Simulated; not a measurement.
# Band gap of H6PbCBr3N (CH3NH3PbBr3) from density functionals to GW

Wanted: a ladder of band gaps for H6PbCBr3N (CH3NH3PbBr3), from density functionals to G0W0.

Main program and level: unnamed code; density functionals, hybrids and G0W0, plane waves, PAW.

Most raw output is cut from this account.

The structure was built from a prototype and need not be the compound's stable phase.

## 1. Starting point

The cell holds 12 atoms: 1 C, 1 N, 6 H, 1 Pb and 3 Br. Its edges and angles: a = 5.822 Å, b = 5.940 Å, c = 5.756 Å, α = 90.0°, β = 90.0°, γ = 89.4°.

The structure was relaxed with PBEsol-D3(BJ). The runs that relaxed it are not among those shown. Spin-orbit coupling is left out unless a step names it. The default PAW set here is soft_2. Its files were made with PBE.

## 2. PBEsol on the 4×4×4 mesh

Levels along a band path and on the mesh show where this functional puts the band edges.

This step: DFT, PBEsol, plane waves, PAW.

The input, input.yaml:

```yaml
crystal:
  lattice:
    - [5.8217007782, 0.0333224089, 0.001878272]
    - [0.0333224089, 5.9397387748, -0.0024448972]
    - [0.001878272, -0.0024448972, 5.7563862504]
  atoms:
    - { symbol: C, position: [0.904754525, 0.9537580978, 0.9997996185] }
    - { symbol: "N", position: [0.1328530087, 0.0600692973, 0.0002298244] }
    - { symbol: H, position: [0.9287482693, 0.7701697465, 0.9989957668] }
    - { symbol: H, position: [0.2283001502, 1.0147136115, 0.8531324717] }
    - { symbol: H, position: [0.8109783471, 0.0069867529, 0.8432958432] }
    - { symbol: H, position: [0.1238728213, 0.2349113359, 0.0009987833] }
    - { symbol: H, position: [0.8107593714, 0.0059563642, 0.1567481887] }
    - { symbol: H, position: [0.228161022, 1.0138165528, 0.1468863364] }
    - { symbol: Pb, position: [0.4850996231, 0.4903567489, 0.4999852211] }
    - { symbol: Br, position: [0.4195502469, 0.5449258427, 4.9489e-06] }
    - { symbol: Br, position: [0.4408554398, -0.0133764983, 0.4997478357] }
    - { symbol: Br, position: [-0.0240141387, 0.4169056427, 0.4998727218] }
kpoints:
  mp_grid: { grid: [4, 4, 4] }
  band_path:
    path:
      - [[0.0, 0.0, 0.0], [0.5, 0.0, 0.0], [0.5, 0.5, 0.0], [0.0, 0.0, 0.0], [0.5, 0.5, 0.5], [0.5, 0.0, 0.0]]
      - [[0.5, 0.5, 0.0], [0.5, 0.5, 0.5]]
    npoints: 10
hamiltonian:
  xc: pbesol
scf:
  occupations: { method: fermi_dirac, width: 0.02 }
  n_extra_bands: 8
output:
  eigenvalues: true
  write_density: true
  write_potential: true
  elf: true
  volumetric_format: npy
```

On the command line:

```bash
$ dft run input.yaml --threads 3 --pin off --max-ram 92160MiB --backend cuda --events-out ev --progress --plain --runs-dir out --devices 1 --max-vram 13GiB  # rebuilt from the run's record
```

It took 15 s on 1 × NVIDIA H100 80GB HBM3 (shared by 6 runs) with 3 threads of AMD EPYC 7R13 (Zen 3), shared host; peak memory 1 GiB; 7.2 s of CPU time.

This step gave:

| Quantity | Value |
| --- | --- |
| filled bands | 25 |
| gap | 1.995 eV |
| valence top at | R |
| conduction bottom at | k = (0.500, 0.500, 0.450) |
| least direct gap | 2.003 eV |

Over mesh and path the gap is 1.995 eV, from k = (0.500, 0.500, 0.500) to k = (0.500, 0.500, 0.450). The least direct gap found is 2.003 eV, at k = (0.500, 0.500, 0.500). On the 4×4×4 mesh alone the same run gives 2.003 eV, so that mesh misses an edge of PBEsol: 2.003 − 1.995 = +0.008 eV.

## 3. PBEsol+SOC on the 4×4×4 mesh

This run has two-component orbitals with spin-orbit coupling.

This step: DFT, PBEsol with spin-orbit coupling, plane waves, PAW.

input.yaml, as its differences from that of step 2:

```diff
@@ -22,5 +22,8 @@
     path:
-      - [[0.0, 0.0, 0.0], [0.5, 0.0, 0.0], [0.5, 0.5, 0.0], [0.0, 0.0, 0.0], [0.5, 0.5, 0.5], [0.5, 0.0, 0.0]]
-      - [[0.5, 0.5, 0.0], [0.5, 0.5, 0.5]]
-    npoints: 10
+      - [0.0, 0.0, 0.0]
+      - [0.5, 0.0, 0.0]
+      - [0.5, 0.5, 0.0]
+      - [0.5, 0.5, 0.5]
+      - [0.5, 0.5, 0.45]
+    npoints: 1
 hamiltonian:
@@ -28,4 +31,7 @@
 scf:
-  occupations: { method: fermi_dirac, width: 0.02 }
-  n_extra_bands: 8
+  occupations: { method: fixed }
+  n_extra_bands: 16
+magnetization:
+  noncollinear: true
+  spin_orbit: true
 output:
```

The job ended after 8.9 s (1 × NVIDIA H100 80GB HBM3 (shared by 6 runs) with 3 threads; peak memory 1.3 GiB; 11 s of CPU time).

This step gave:

* gap: 0.8787 eV
* valence top at: k = (0.500, 0.500, 0.450)
* conduction bottom at: k = (0.500, 0.500, 0.450)
* least direct gap: 0.8787 eV

Over mesh and listed points the gap is 0.879 eV, direct, at k = (0.500, 0.500, 0.450). On the 4×4×4 mesh alone the same run gives 1.003 eV, so that mesh misses an edge of PBEsol+SOC: 1.003 − 0.879 = +0.124 eV. PBEsol+SOC against PBEsol: 0.879 − 1.995 = −1.116 eV. Mesh, set of files and cutoff are the same, but the valence top lies at another k point, so this need not be the shift of one pair of states. The spin-orbit run sees mesh and listed points alone, so its gap is an upper bound: the coupling can move an edge off these points, the more so as this crystal has no centre of inversion, and the change over the zone, its sign included where it is small, is not known.

## 4. HSE06 on the 4×4×4 mesh

HSE06 mixes in a quarter of exact exchange at short range.

This step: DFT, HSE06, plane waves, PAW.

input.yaml, as its differences from that of step 3:

```diff
@@ -29,14 +29,7 @@
 hamiltonian:
-  xc: pbesol
+  xc: hse06
 scf:
   occupations: { method: fixed }
-  n_extra_bands: 16
-magnetization:
-  noncollinear: true
-  spin_orbit: true
+  n_extra_bands: 8
 output:
   eigenvalues: true
-  write_density: true
-  write_potential: true
-  elf: true
-  volumetric_format: npy
```

It took 53 s on 1 × NVIDIA H100 80GB HBM3 (shared by 6 runs) with 3 threads; peak memory 1.8 GiB.

This step gave:

```
gap                     : 2.682 eV
valence top at          : R
conduction bottom at    : k = (0.500, 0.500, 0.450)
least direct gap        : 2.686 eV
exact-exchange fraction : 0.25
```

Over mesh and listed points the gap is 2.682 eV, from k = (0.500, 0.500, 0.500) to k = (0.500, 0.500, 0.450). The least direct gap found is 2.686 eV, at k = (0.500, 0.500, 0.500). On the 4×4×4 mesh alone the same run gives 2.686 eV, so that mesh misses an edge of HSE06: 2.686 − 2.682 = +0.004 eV. HSE06 against PBEsol: 2.682 − 1.995 = +0.687 eV, with the same mesh, files and cutoff, and both edges at the same k points.

## 5. G0W0@PBEsol, 4×4×4 mesh, 830 empty bands, screening to 150 eV

G0W0 replaces the xc potential by a self-energy built once from the orbitals of the start. Levels are corrected in the window of bands that the input names, at points of the mesh.

This step: G0W0 on PBEsol, plane waves, PAW.

input.yaml, as its differences from that of step 4:

```diff
@@ -20,16 +20,11 @@
   mp_grid: { grid: [4, 4, 4] }
-  band_path:
-    path:
-      - [0.0, 0.0, 0.0]
-      - [0.5, 0.0, 0.0]
-      - [0.5, 0.5, 0.0]
-      - [0.5, 0.5, 0.5]
-      - [0.5, 0.5, 0.45]
-    npoints: 1
 hamiltonian:
-  xc: hse06
+  xc: pbesol
 scf:
   occupations: { method: fixed }
-  n_extra_bands: 8
-output:
-  eigenvalues: true
+gw:
+  n_empty_bands: 830
+  ecut_chi: 150.0
+  qp_bands: [v4, c4]
+  qp_kpoints: band_edges
+  screening: { model: contour_deformation }
```

It took 3.7 min on 1 × NVIDIA H100 80GB HBM3 (shared by 6 runs) with 3 threads; peak memory 7 GiB; 6.6 min of CPU time.

This step gave:

```
bands summed                                    : 855
RPA ε∞ on this mesh (eigenvalues)               : 4.862, 4.937, 5.101
plane waves in the screening matrix             : 821
G0W0 gap over the corrected points              : 3.146 eV
k of the valence top                            : -0.5, -0.5, -0.5
k of the conduction bottom                      : -0.5, -0.5, -0.5
starting gap on the mesh                        : 2.003 eV
Z at the valence top                            : 0.7756
Z at the conduction bottom                      : 0.7929
least direct G0W0 gap over the corrected points : 3.146 eV
```

Over 20 of 36 irreducible mesh points the G0W0 gap is 3.146 eV, direct, at k = (-0.500, -0.500, -0.500). The PBEsol gap of this run on the mesh is 2.003 eV. The two states that bound the G0W0 gap lie that far apart at the start, so the correction of the gap is 3.146 − 2.003 = +1.143 eV.

## 6. All levels together

Each gap is the least one over the points named; times are wall times on shared hosts, not benchmarks. A G0W0 time includes the run's own self-consistent start. Runs with listed points see these and the mesh alone, so an edge that moves elsewhere is missed. Symmetry makes (0.500, 0.500, 0.500) and (-0.500, -0.500, -0.500) one point.

| level | mesh | files, cutoff | bands summed, screening | points | gap (eV) | valence top | conduction bottom | least direct gap (eV) | time |
| --- | --- | --- | --- | --- | --- | --- | --- | --- | --- |
| PBEsol | 4×4×4 | soft_2 PAW, 420 eV | - | mesh and path | 1.995 | (0.500, 0.500, 0.500) | (0.500, 0.500, 0.450) | 2.003 | 15 s |
| PBEsol+SOC | 4×4×4 | soft_2 PAW, 420 eV | - | mesh and listed points | 0.879 | (0.500, 0.500, 0.450) | (0.500, 0.500, 0.450) | 0.879 | 8.9 s |
| HSE06 | 4×4×4 | soft_2 PAW, 420 eV | - | mesh and listed points | 2.682 | (0.500, 0.500, 0.500) | (0.500, 0.500, 0.450) | 2.686 | 53 s |
| G0W0@PBEsol | 4×4×4 | soft_2 PAW, 420 eV | 855, 150 eV | 20 of 36 irreducible mesh points | 3.146 | (-0.500, -0.500, -0.500) | (-0.500, -0.500, -0.500) | 3.146 | 3.7 min |

## 7. Summary of results

```json
{"PBEsol, over mesh and path": "1.995 eV", "PBEsol+SOC, over mesh and listed points": "0.879 eV", "HSE06, over mesh and listed points": "2.682 eV", "G0W0@PBEsol, over 20 of 36 irreducible mesh points": "3.146 eV", "known limits": "finite bands, screening cutoff and k mesh; no spin-orbit coupling in G0W0"}
```

**Reading.** The rows run from 0.879 eV (PBEsol+SOC) to 3.146 eV (G0W0@PBEsol). They differ in the points over which the gap was sought as well as in level, so only pairs that share these are like for like. HSE06 against PBEsol: 2.682 − 1.995 = +0.687 eV, with the same mesh, files and cutoff, and both edges at the same k points. G0W0@PBEsol moves the gap of its own start on the mesh by 3.146 − 2.003 = +1.143 eV, between the same two levels. Over mesh and path, PBEsol puts the conduction bottom at k = (0.500, 0.500, 0.450), where no G0W0 correction was computed. The G0W0 gap over the whole zone is therefore not known from this run; at its settings it can only be equal to or under the 3.146 eV found, and no correction is carried over from another point. For the start itself the gap is 1.995 eV over mesh and path and 2.003 eV on the mesh of the G0W0 run. What spin-orbit coupling does to the G0W0 levels was not computed, so no sum with the G0W0 gap is formed. For G0W0@PBEsol: no second run with other bands and screening cutoff is shown, so the distance to the basis limit is not known. The G0W0 runs are scalar-relativistic. No pair of G0W0 runs that differ in the mesh alone is shown (4×4×4 is a supercell whose nearest images lie 23 Å apart), so the error from the mesh is not known here. G0W0 is shown with one set of atomic data (soft_2 PAW), so the error from the files is not known here.

[Paths, hosts, dates, memory and timing lines, banners, echoed tables and standing remarks are left out of the program output.]

[Logs are printed without paths, hosts, clocks, repeated set-up lines and the standing remarks that a program may print on its own settings, such as how far it seeks lower states.]

[Runs of the session that timed out or met a known fault of the program may be left out.]

[Cells called generated may have been cut or substituted from an entry of the Crystallography Open Database or the Materials Project.]

[Hosts, paths, dates, database ids (printed as entryN), source tags and the programs' standing remarks are cut or masked in the printed files.]

[Where an RPA ε∞ is given, it is that of the G0W0 mesh and is not shown converged in it. Names of k-points follow the symmetry that the program found, which can be lower than the space group named. Band edges on a path are those of the sampled points; other points can move an edge, and change direct to indirect where valleys lie close.]

[Hybrid gaps are those of their k-mesh and are not shown converged in it.]
